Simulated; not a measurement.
# Relaxing random alloy of the zinc-blende AlAs-InAs line, x = 0.125 (64 atoms), part 2 of 3

Aim: bring random alloy of the zinc-blende AlAs-InAs line, x = 0.125 (64 atoms) to a nearby minimum of the energy and see what moves.

Kohn-Sham DFT, PBE, PAW (set soft_2), plane waves.

The cell: 28 Al, 32 As and 4 In. The host structure and its lattice constant were typed by rule, without a check against the phase diagram.

So far. Step 3 (Cell and atoms relaxed): The relaxation changed the energy by -28.2 meV/atom, and atoms moved by 0.083 Å r.m.s., 0.21 Å at most.

## 4. Structure statistics after relaxation

Bonds before and after, by the cutoffs listed below:

| pair | bonds before | bonds after | mean before (Å) | mean after (Å) | spread before (Å) | spread after (Å) |
| --- | --- | --- | --- | --- | --- | --- |
| As-Al | 112 | 112 | 2.506 | 2.485 | 0.027 | 0.011 |
| As-In | 16 | 16 | 2.508 | 2.640 | 0.022 | 0.007 |

Density 3.88 g/cm³, 24.15 Å³ an atom.

g(r), total and by pair (bins of 0.2 Å):

| r (Å) | total | As-As | As-Al | As-In | Al-Al | Al-In | In-In |
| --- | --- | --- | --- | --- | --- | --- | --- |
| 2.40 | 4.90 | 0.00 | 11.20 | 0.00 | 0.00 | 0.00 | 0.00 |
| 2.60 | 1.26 | 0.00 | 1.29 | 11.15 | 0.00 | 0.00 | 0.00 |
| 2.80 | 0.00 | 0.00 | 0.00 | 0.00 | 0.00 | 0.00 | 0.00 |
| 3.00 | 0.00 | 0.00 | 0.00 | 0.00 | 0.00 | 0.00 | 0.00 |
| 3.20 | 0.00 | 0.00 | 0.00 | 0.00 | 0.00 | 0.00 | 0.00 |
| 3.40 | 0.00 | 0.00 | 0.00 | 0.00 | 0.00 | 0.00 | 0.00 |
| 3.60 | 0.00 | 0.00 | 0.00 | 0.00 | 0.00 | 0.00 | 0.00 |
| 3.80 | 0.00 | 0.00 | 0.00 | 0.00 | 0.00 | 0.00 | 0.00 |
| 4.00 | 4.67 | 10.27 | 0.00 | 0.00 | 10.35 | 1.99 | 0.00 |
| 4.20 | 1.93 | 2.31 | 0.00 | 0.00 | 3.40 | 12.20 | 9.05 |
| 4.40 | 0.30 | 1.22 | 0.00 | 0.00 | 0.00 | 0.00 | 0.00 |
| 4.60 | 0.54 | 0.00 | 1.07 | 1.11 | 0.00 | 0.00 | 0.00 |
| 4.80 | 4.04 | 0.00 | 8.02 | 8.33 | 0.00 | 0.00 | 0.00 |
| 5.00 | 0.44 | 0.00 | 0.93 | 0.59 | 0.00 | 0.00 | 0.00 |
| 5.20 | 0.00 | 0.00 | 0.00 | 0.00 | 0.00 | 0.00 | 0.00 |
| 5.40 | 0.00 | 0.00 | 0.00 | 0.00 | 0.00 | 0.00 | 0.00 |
| 5.60 | 0.16 | 0.45 | 0.00 | 0.00 | 0.24 | 0.00 | 0.00 |
| 5.80 | 1.52 | 2.79 | 0.00 | 0.00 | 3.24 | 3.29 | 4.61 |
| 6.00 | 0.05 | 0.20 | 0.00 | 0.00 | 0.00 | 0.00 | 0.00 |
| 6.20 | 1.78 | 0.00 | 3.77 | 1.95 | 0.00 | 0.00 | 0.00 |
| 6.40 | 1.12 | 0.00 | 2.02 | 3.82 | 0.00 | 0.00 | 0.00 |
| 6.60 | 0.01 | 0.00 | 0.02 | 0.00 | 0.00 | 0.00 | 0.00 |
| 6.80 | 0.06 | 0.23 | 0.00 | 0.00 | 0.00 | 0.00 | 0.00 |
| 7.00 | 3.13 | 6.00 | 0.00 | 0.00 | 6.50 | 6.60 | 6.15 |
| 7.20 | 1.39 | 2.89 | 0.01 | 0.00 | 2.68 | 2.60 | 3.03 |
| 7.40 | 1.09 | 0.09 | 2.20 | 1.73 | 0.00 | 0.00 | 0.00 |
| 7.60 | 1.65 | 0.00 | 3.24 | 3.71 | 0.00 | 0.00 | 0.00 |
| 7.80 | 0.01 | 0.00 | 0.01 | 0.00 | 0.00 | 0.00 | 0.00 |

Bonds by pair of elements; cutoffs follow the first minimum of g(r), held within bounds set by covalent radii, and pairs that aren't listed don't count as bonded:

| pair A-B | cutoff (Å) | bonds | mean length (Å) | spread (Å) | shortest (Å) | B about A | A about B |
| --- | --- | --- | --- | --- | --- | --- | --- |
| As-Al | 2.93 | 112 | 2.48 | 0.011 | 2.46 | 3.5 | 4 |
| As-In | 3.05 | 16 | 2.64 | 0.007 | 2.62 | 0.5 | 4 |

How many atoms have how many bonded neighbours:

| element | mean | 4 |
| --- | --- | --- |
| Al | 4 | 28 |
| As | 4 | 32 |
| In | 4 | 4 |

Bond angles (no mean is given where the spread exceeds 20°):

| angle | count | mean (°) | spread (°) |
| --- | --- | --- | --- |
| As-Al-As | 168 | 110 | 1.7 |
| Al-As-Al | 146 | 110 | 1.6 |
| Al-As-In | 44 | 107 | 1.2 |
| As-In-As | 24 | 110 | 1.5 |
| In-As-In | 2 | 104 | 0.3 |

Rings of the network by King's shortest-path rule, up to 12 atoms, one path for each pair of neighbours; H, halogens, alkali and alkaline-earth atoms are left out, and the last column divides by all other atoms, bonded or not:

| ring size (atoms) | rings | per network atom |
| --- | --- | --- |
| 6 | 126 | 1.97 |

By these cutoffs all Al atoms have 4, all As atoms have 4 and all In atoms have 4 bonded neighbours. The As-Al-As angle averages 110° with a spread of 1.7°. All rings counted have 6 atoms.

## 5. Single point at the relaxed geometry

The electronic structure is read at the final geometry, in a run of its own.

input.yaml reads:

```yaml
crystal:
  lattice:
    - [11.56033, 0.00022, 0.00083]
    - [0.00022, 11.56332, -1.0e-05]
    - [0.00083, -1.0e-05, 11.5637]
  atoms:
    - { symbol: Al, position: [0.99985, 3.0e-05, 0.99986] }
    - { symbol: As, position: [0.12467, 0.12331, 0.12613] }
    - { symbol: Al, position: [0.9999, 0.24791, 0.2484] }
    - { symbol: As, position: [0.11657, 0.36821, 0.38128] }
    [... 54 atom lines left out ...]
    - { symbol: Al, position: [0.50214, 0.75212, 0.7505] }
    - { symbol: As, position: [0.62583, 0.87517, 0.87656] }
    - { symbol: Al, position: [0.75235, 0.50465, 0.75224] }
    - { symbol: As, position: [0.87577, 0.62783, 0.87554] }
    - { symbol: Al, position: [0.75026, 0.75029, 0.50003] }
    - { symbol: As, position: [0.87518, 0.87525, 0.62442] }
kpoints:
  mp_grid: { grid: [2, 2, 2] }
hamiltonian:
  xc: pbe
scf:
  occupations: { method: fermi_dirac, width: 0.1 }
output:
  forces: true
  stress: true
  populations: true
  dos:
    method: { smearing: { sigma: 0.08 } }
    de: 0.05
    projected: { site_lists: { Al: [Al], As: [As], In: [In] } }
  eigenvalues: true
  write_density: true
  write_potential: true
  volumetric_format: npy
```

On the command line:

```
> dft run input.yaml --threads 6 --pin off --max-ram 102400MiB --backend cuda --events-out ev --progress --plain --runs-dir out
```

Numbers of over 12 decimals in the logs are rounded to 6 here.

The program printed:

```text
[...]
GPU FFT provider: cuFFT
GPU libraries: cuBLAS 13.8.2, cuFFT 12.4.0, cuSOLVER 12.3.4
Crystal: 64 atoms, lattice volume = 1545.787 Å³
Basis set: ecut = 420 eV, 30215 PW (Γ), exchange–correlation on 160×160×160 points (8 copies of the dense FFT grid, shifted against one another)
Bands: 372, of which v1, the nominal top of the filled ones, is band 308 counted from 1 (307 counted from 0)
Symmetry: 1 space group operations
[...]
k-points: 8
[...]
GPU buffer pool allocated for 512000 grid points (all kernels)
[...]
SCF iter   1: F=—  HF=-192866.736560 eV  |F-HF|=—  |Δ(HF+E_count)|=         —  Δρ=1.85e-3  dr2=1.11e-1  ethr=1.77e-3  ⟨swp⟩=6.6  Hψ=11533  notcnv=0  defer=3
[...]
SCF iter   8: F=-192866.703133 eV  HF=-192866.703133 eV  |F-HF|=1.37e-8  |Δ(HF+E_count)|=   4.30e-7  Δρ=1.19e-6  dr2=5.24e-8  ethr=1.62e-11  ⟨swp⟩=14.6  Hψ=26241  notcnv=0
SCF 1 converged in 8 iterations: F = -192866.703133 eV  dr2 = 5.24e-8
[...]
SCF converged after 8 iterations
Free energy (F): -192866.703133 eV
[...]
Internal energy: -192866.701766 eV  (E = F + TS)
E sigma→0 (E₀):  -192866.702450 eV
Entropy (-TS):   -0.001367 eV (-0.021 meV/atom)
Fermi energy:    6.944202 eV
[...]
--- Forces (eV/Å), atoms counted from 1 ---
  atom   1  Al    -0.00048028    -0.00086100     0.00172089
  atom   2  As     0.00076180     0.00147754     0.00016253
  atom   3  Al     0.00020545    -0.00180227     0.00189703
  atom   4  As    -0.00137627    -0.00023747     0.00023891
  atom   5  Al    -0.00142177    -0.00160006    -0.00033486
  atom   6  As     0.00140649     0.00165298    -0.00013669
  atom   7  Al    -0.00108303    -0.00151161     0.00130217
  atom   8  As     0.00041390    -0.00071565    -0.00279954
  atom   9  Al    -0.00004079    -0.00083393    -0.00053382
  atom  10  As     0.00063841     0.00084908     0.00034917
  atom  11  Al    -0.00063431    -0.00106700     0.00159766
  atom  12  As    -0.00020887     0.00122969    -0.00016190
  atom  13  Al     0.00109811    -0.00266728     0.00066671
  atom  14  As    -0.00159336    -0.00038487     0.00041265
[...]
atom  63  Al    -0.00012998     0.00113511    -0.00134580
  atom  64  As     0.00029056    -0.00013297    -0.00120696
  max |Σ_I F_I| component: 1.41e-6 eV/Å
--- Stress (GPa, compression-positive) ---
        0.000260       0.002997      -0.002097
        0.002997       0.001556       0.000261
       -0.002097       0.000261       0.000357
  P = ⅓ Tr σ = 0.0007 GPa (0.007 kbar)
--- Band table (eV; the first three rows and the last of 8) ---
[...]
--- Löwdin populations: 64 sites ---
  site symbol       q [e]
     0     Al      2.6068
     1     As     15.3419
     2     Al      2.6100
[...]
63     As     15.3391
  spilling = 0.002574 (of n_electrons = 616.000000)
```

It took 10 s on 1 × NVIDIA H100 80GB HBM3 with 6 threads of AMD EPYC 7R13 (Zen 3), shared host; peak memory 2.5 GiB.

That memory is the host's; the program planned up to 18.5 GiB on the GPU.

Read from the output:

```yaml
free_energy: -192866.7031 eV
free_energy_per_atom: -3013.5422 eV/atom
scf_cycles: 8
pressure: 0.0007242 GPa
r_m_s_force_component: 0.00101 eV/Å
longest_force: 0.00336 eV/Å
fermi_energy: 6.944 eV
spacing_of_highest_filled_and_lowest_empty_level: 1.423 eV
spilling_of_the_projection: 0.002574
```

Löwdin charges by element (they lack the spilled electrons, 0.025 e an atom on average):

| element | coordination | atoms | mean charge (e) | spread | least | most |
| --- | --- | --- | --- | --- | --- | --- |
| Al | all | 28 | 0.391 | 0.002 | 0.388 | 0.394 |
| As | all | 32 | -0.330 | 0.0119 | -0.342 | -0.3 |
| In | all | 4 | 0.294 | 6.0e-4 | 0.293 | 0.294 |

Charge against the make-up of the first shell:

| In neighbours of As | atoms | mean charge (e) |
| --- | --- | --- |
| 0 | 18 | -0.339 |
| 1 | 12 | -0.32 |
| 2 | 2 | -0.301 |

Density of states as counts of states in windows of 1 eV (from the Fermi level), total and the larger projections:

| from (eV) | to (eV) | total | As p | Al p | Al s | As s |
| --- | --- | --- | --- | --- | --- | --- |
| -14 | -13 | 0.0 | 0.0 | 0.0 | 0.0 | 0.0 |
| -13 | -12 | 3.5 | 0.1 | 0.3 | 0.9 | 2.1 |
| -12 | -11 | 26.5 | 0.6 | 4.7 | 3.4 | 16.6 |
| -11 | -10 | 33.9 | 0.3 | 7.0 | 1.3 | 23.9 |
| -10 | -7 | 0.0 | 0.0 | 0.0 | 0.0 | 0.0 |
| -7 | -6 | 2.8 | 1.5 | 0.2 | 0.8 | 0.0 |
| -6 | -5 | 46.4 | 24.4 | 3.4 | 13.6 | 1.8 |
| -5 | -4 | 10.6 | 5.9 | 1.2 | 1.9 | 1.1 |
| -4 | -3 | 41.4 | 25.3 | 11.5 | 1.9 | 0.9 |
| -3 | -2 | 50.8 | 34.2 | 12.7 | 1.2 | 0.5 |
| -2 | -1 | 36.4 | 27.7 | 6.3 | 0.3 | 0.1 |
| -1 | 0 | 3.6 | 3.1 | 0.3 | 0.0 | 0.0 |
| 0 | 1 | 1.5 | 0.0 | 0.7 | 0.2 | 0.3 |
| 1 | 2 | 27.0 | 4.4 | 9.7 | 4.0 | 3.4 |
| 2 | 3 | 46.4 | 10.1 | 13.6 | 9.7 | 4.2 |

Between -26 and -14 eV lie 40 more states.

The stored curve holds about 296 of the 616 electrons; the rest, give or take the few that broadening carries across the Fermi level, lie in deeper levels below its range.

The levels nearest the highest filled one (over half full), pooled over k-points and spins:

| level less the highest filled one (eV) | occupation |
| --- | --- |
| -0.138 | 2 |
| -0.114 | 2 |
| -0.0945 | 2 |
| -0.0233 | 2.00 |
| -0.0148 | 2.00 |
| 0 | 2.00 |
| 1.42 | 0.002 |
| 1.50 | 0.001 |
| 1.50 | 0.001 |
| 1.51 | 0.001 |
| 1.71 | 0 |
| 1.74 | 0 |

Valence density in the ac plane at fractional y = 0.246, with atoms of Al and In within 0.2 Å of it. It is the smooth field of the valence electrons, not physical close to the nuclei.

Ten steps, logarithmic in the rise over the least value, from '0' (0 e/Å³) to '9' (10 e/Å³), each cell a mean:
```
000112211122100000001111111211000
001112221222110000001112112221100
111111111111111111111111111121111
122211100011112233211110001111221
112110000000124677531100000011221
011110000000125899742000000001110
112110000000125798631100000001111
122211000000122455321100000011121
111111111111111121111111111111111
001112211111111000011122232211100
000112211122110000001135775321000
000012110112100000001247998521000
000112211122100000001247997421000
001112221222110000001124554321100
111111111111111111111111222111111
122211100011122111111110000111111
122110000001122211211100000011221
011110000000111100111000000001111
112110000000112111121100000001211
122211000001112212221110000011221
111111111111111111111111111111111
001112211122111100111222111111110
000112211122110000001122111211000
000012110112100000001121001111000
```
Columns run along a (11.6 Å), rows up along c (11.6 Å). Atoms in or near the plane, at fractional coordinates: Al at (0.00, 0.25), Al at (0.25, 0.00), Al at (0.00, 0.75), Al at (0.25, 0.50), Al at (0.50, 0.25), Al at (0.75, 0.00), In at (0.50, 0.75), In at (0.75, 0.50).

Electrostatic potential energy in the ac plane at fractional y = 0.246, with atoms of Al and In within 0.2 Å of it. With pseudopotentials it is smooth inside the atoms' cores, unlike the true potential.

Ten even steps from '0' (-21 eV) to '9' (11 eV), each cell a mean:
```
999987445347999999999863443589999
999998754578999999999986445789999
999999988899999999999998888999999
678899999999998656789999999999887
335899999999984100268999999998743
643799999999961000038999999998535
534799999999972000048999999998634
457899999999986422579999999999865
889999999999999888899999999999988
999998877789999999999987667899999
999998533358999999999862001589999
999986356436999999999730000279999
999987345437999999999840000279999
999998644468999999999874113689999
999999888889999999999998878899999
778999999999998777889999999999887
346899999999986433478999999999753
643799999999974465358999999998635
534799999999974354368999999998634
457899999999987544689999999999864
888999999999998888899999999999988
999998876788999999999987767899999
999997533357999999999874333689999
999986356536899999999853663479999
```
Columns run along a (11.6 Å; values clipped at the 3rd and 97th percentile), rows up along c (11.6 Å). Atoms in or near the plane, at fractional coordinates: Al at (0.00, 0.25), Al at (0.25, 0.00), Al at (0.00, 0.75), Al at (0.25, 0.50), Al at (0.50, 0.25), Al at (0.75, 0.00), In at (0.50, 0.75), In at (0.75, 0.50).

Mean Löwdin charges: Al +0.39, As -0.33, In +0.29 e. Charges this small depend on the projection, at times even in sign. The charge on As changes by +0.019 e for each In neighbour that takes the place of another kind, on average. The largest share in the top eV of filled states is As p (80 % of the projected weight), and in the lowest eV of empty states Al p (42 % of the projected weight).

Local excerpt of 17 atoms (numbers count through the whole input) about In43, one of the 4 In atoms; x, y, z are measured from there.

| atom | x | y | z | distance (Å) | bonds | Löwdin charge (e) |
| --- | --- | --- | --- | --- | --- | --- |
| In43 | 0.00 | 0.00 | 0.00 | 0.00 | 4 | 0.29 |
| As42 | 1.46 | -1.60 | -1.48 | 2.62 | 4 | -0.30 |
| As16 | -1.45 | 1.47 | -1.64 | 2.63 | 4 | -0.30 |
| As14 | -1.53 | -1.53 | 1.50 | 2.64 | 4 | -0.32 |
| As44 | 1.54 | 1.55 | 1.49 | 2.65 | 4 | -0.32 |
| Al33 | 0.00 | -2.90 | 2.89 | 4.09 | 4 | 0.39 |
| Al7 | -2.91 | -0.03 | 2.89 | 4.10 | 4 | 0.39 |
| Al39 | 2.91 | 0.02 | 2.89 | 4.10 | 4 | 0.39 |
| Al13 | -2.92 | -2.90 | -0.02 | 4.11 | 4 | 0.39 |
| Al49 | 0.05 | 2.94 | 2.89 | 4.12 | 4 | 0.39 |
| Al45 | 2.91 | -2.92 | 0.00 | 4.12 | 4 | 0.39 |
| In29 | -2.91 | 2.93 | -0.02 | 4.14 | 4 | 0.29 |
| In47 | 2.91 | 0.02 | -2.94 | 4.14 | 4 | 0.29 |
| Al15 | -2.91 | -0.03 | -2.94 | 4.14 | 4 | 0.39 |
| Al41 | -0.02 | -2.92 | -2.94 | 4.14 | 4 | 0.39 |
| Al61 | 2.92 | 2.96 | 0.00 | 4.16 | 4 | 0.39 |
| Al57 | 0.02 | 2.96 | -2.94 | 4.17 | 4 | 0.39 |

The column of bonds counts only the pairs As-Al within 2.93 Å, As-In within 3.05 Å; other neighbours, such as metal atoms beside each other in a compound, aren't counted, and periodic images can show an atom twice.

## 6. K-mesh 3×3×3

Large cells are often run on few k-points; this run checks whether the reference had enough.

Edit input.yaml of step 5 so:

```diff
@@ -8,3 +8,3 @@
 kpoints:
-  mp_grid: { grid: [2, 2, 2] }
+  mp_grid: { grid: [3, 3, 3] }
 hamiltonian:
@@ -22,4 +22 @@
   eigenvalues: true
-  write_density: true
-  write_potential: true
-  volumetric_format: npy
```

The program printed:

```text
[...]
GPU FFT provider: cuFFT
GPU libraries: cuBLAS 13.8.2, cuFFT 12.4.0, cuSOLVER 12.3.4
Crystal: 64 atoms, lattice volume = 1545.787 Å³
Basis set: ecut = 420 eV, 30215 PW (Γ), exchange–correlation on 160×160×160 points (8 copies of the dense FFT grid, shifted against one another)
Bands: 372, of which v1, the nominal top of the filled ones, is band 308 counted from 1 (307 counted from 0)
Symmetry: 1 space group operations
[...]
k-points: 14 of 27 (time reversal used)
[...]
GPU buffer pool allocated for 512000 grid points (all kernels)
[...]
SCF iter   1: F=—  HF=-192866.807370 eV  |F-HF|=—  |Δ(HF+E_count)|=         —  Δρ=1.91e-3  dr2=1.18e-1  ethr=1.77e-3  ⟨swp⟩=6.3  Hψ=20409  notcnv=0  defer=3
[...]
SCF iter   7: F=—  HF=-192866.772366 eV  |F-HF|=—  |Δ(HF+E_count)|=   9.29e-6  Δρ=3.85e-6  dr2=3.20e-7  ethr=8.46e-10  ⟨swp⟩=2.0  Hψ=9203  notcnv=0  defer=6
SCF iter   8: F=-192866.772366 eV  HF=-192866.772366 eV  |F-HF|=1.27e-8  |Δ(HF+E_count)|=   4.73e-7  Δρ=1.23e-6  dr2=5.37e-8  ethr=1.62e-11  ⟨swp⟩=10.5  Hψ=24229  notcnv=0
SCF 1 converged in 8 iterations: F = -192866.772366 eV  dr2 = 5.37e-8
[...]
SCF converged after 8 iterations
Free energy (F): -192866.772366 eV
[...]
Internal energy: -192866.771617 eV  (E = F + TS)
E sigma→0 (E₀):  -192866.771992 eV
Entropy (-TS):   -0.000749 eV (-0.012 meV/atom)
Fermi energy:    6.971963 eV
[...]
Σ components = -192866.772366   (vs F -192866.772366, Δ=0.00e0)
--- Forces (eV/Å), atoms counted from 1 ---
  atom   1  Al    -0.00040130    -0.00087519     0.00177085
  atom   2  As     0.00018402     0.00017983     0.00039985
  atom   3  Al     0.00017857    -0.00158898     0.00154098
  atom   4  As    -0.00102023     0.00069910    -0.00061415
[...]
atom  64  As     0.00010963    -0.00010346    -0.00202939
  max |Σ_I F_I| component: 1.76e-6 eV/Å
--- Stress (GPa, compression-positive) ---
        0.011319       0.002862      -0.002052
        0.002862       0.012415       0.000266
       -0.002052       0.000266       0.011473
  P = ⅓ Tr σ = 0.0117 GPa (0.117 kbar)
--- Band table (eV; the first three rows and the last of 14) ---
[...]
--- Löwdin populations: 64 sites ---
  site symbol       q [e]
     0     Al      2.6076
     1     As     15.3410
     2     Al      2.6109
[...]
63     As     15.3382
  spilling = 0.002574 (of n_electrons = 616.000000)
```

Elapsed: 13 s, on 1 × NVIDIA H100 80GB HBM3 with 6 threads; peak memory 2.6 GiB; 28 s of CPU time.

That memory is the host's; the program planned up to 28.7 GiB on the GPU.

Geometry and reference: those of the single point at the relaxed geometry.

Forces differ from those of the single point at the relaxed geometry by 0.41 meV/Å r.m.s.; the energy by -1.1 meV/atom.

(Part 2 of 3 ends here.)

[Logs are printed without paths, hosts, clocks, repeated set-up lines and the standing remarks that a program may print on its own settings, such as how far it seeks lower states.]

[Hosts, paths, dates, database ids (printed as entryN), source tags and the programs' standing remarks are cut or masked in the printed files.]
